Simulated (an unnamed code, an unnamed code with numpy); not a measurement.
# AlGa3As4 (ordered alloy, x = 0.75, cubic ordering, run in its primitive cell, cell built by hand): Seebeck coefficient, 600 K against p-type doping, fitted and tested on a withheld row

The structure was built from a prototype and need not be the compound's stable phase.

System: AlGa3As4 (ordered alloy, x = 0.75, cubic ordering, run in its primitive cell, cell built by hand), 3 Ga, 1 Al and 4 As in the cell, space group P-43m. Cell as run: a = 5.669, b = 5.669, c = 5.669 Å, angles 90.0, 90.0, 90.0°, 8 atoms.

Method: DFT r2SCAN, scalar-relativistic, plane waves, PAW; PAW set soft_1 (unnamed code). Settings shared by all rows: cutoff 500 eV. The valence top is 3-fold degenerate, so holes have several branches whose masses depend on direction. Spin–orbit coupling, left out here, would split a branch off, which lowers the hole density of states and the p-type Seebeck coefficient. Semilocal functionals usually give gaps that are too small, and light masses that are too light along with them. Spin–orbit coupling is left out, which can shift and split bands of the heavier elements.

Boltzmann transport in rigid bands with a constant relaxation time, without phonon drag. Mean of the diagonal.

The table, with one value held back:

| p-type doping (cm⁻³) | Seebeck coefficient, 600 K (μV/K) |
| --- | --- |
| 1.000e17 | 823.7 |
| 1.000e18 | 625.4 |
| 3.000e18 | 530.9 |
| 1.000e19 | ? |
| 3.000e19 | 334.3 |
| 1.000e20 | 234.8 |
| 3.000e20 | 153.5 |
| 1.000e21 | 97.2 |

Q: What Seebeck coefficient, 600 K should the row at p-type doping = 1.000e19 cm⁻³ hold? Fit a suitable law to the other rows.

**Law.** For a non-degenerate semiconductor the Seebeck coefficient moves by (k/e) ln 10 = 198 μV/K for each decade of carriers, a straight line in log10 n. Only rows with |S| over 200 μV/K (a picked bound, near the onset of degeneracy) and past any maximum of |S| are used. In symbols, S = c0 + c1 log10 n, with Seebeck coefficient, 600 K in μV/K.

**Fit.** Least squares on 5 rows: the means are 18.5908 for log10 n and 509.82 for the value; the sums about the means are Sxx = 5.66383 and Sxy = -1113.11. So c1 = Sxy/Sxx = -196.529 and c0 = 509.82 − c1 × 18.5908 = 4163.45.

| p-type doping (cm⁻³) | log10 n | computed | fit | computed − fit |
| --- | --- | --- | --- | --- |
| 1.000e17 | 17 | 823.7 | 822.46 | 1.24 |
| 1.000e18 | 18 | 625.4 | 625.93 | -0.53 |
| 3.000e18 | 18.477 | 530.9 | 532.18 | -1.28 |
| 3.000e19 | 19.477 | 334.3 | 335.65 | -1.35 |
| 1.000e20 | 20 | 234.8 | 232.87 | 1.93 |

The slope is -197 μV/K a decade, 99 % of the non-degenerate 198.

**Prediction.** At p-type doping = 1.000e19 cm⁻³, log10 n = 19, so the law predicts 429.40 μV/K. The computed value is 427.6 μV/K, 1.80 below the prediction (0.4 % of it). The row lies between fitted rows, so this is an interpolation. The miss is 1.3 times the rms residual of the fit, 1.34.

Measured cost of this study's runs, whether or not they are used above (unnamed code, r2SCAN, AlGa3As4, 8 atoms, k-mesh 4×4×4, cutoff 500 eV), all on 4 threads of AMD EPYC (Zen 3), shared host:

| run | dense mesh | runs | wall time |
| --- | --- | --- | --- |
| SCF | – | 1 | 12 s |
| cell relaxation | – | 2 | 34 to 35 s each |
| SCF, dense-mesh levels and bands, from a saved state | 8×8×8 | 1 | 49 s |
| SCF and states at listed k-points, from a saved state | – | 1 | 2.2 min |

Each time is that of one step. Some steps read the files of earlier runs, which need not all be listed here.

[Hosts, paths, dates, database ids (printed as entryN), source tags and the programs' standing remarks are cut or masked in the printed files.]
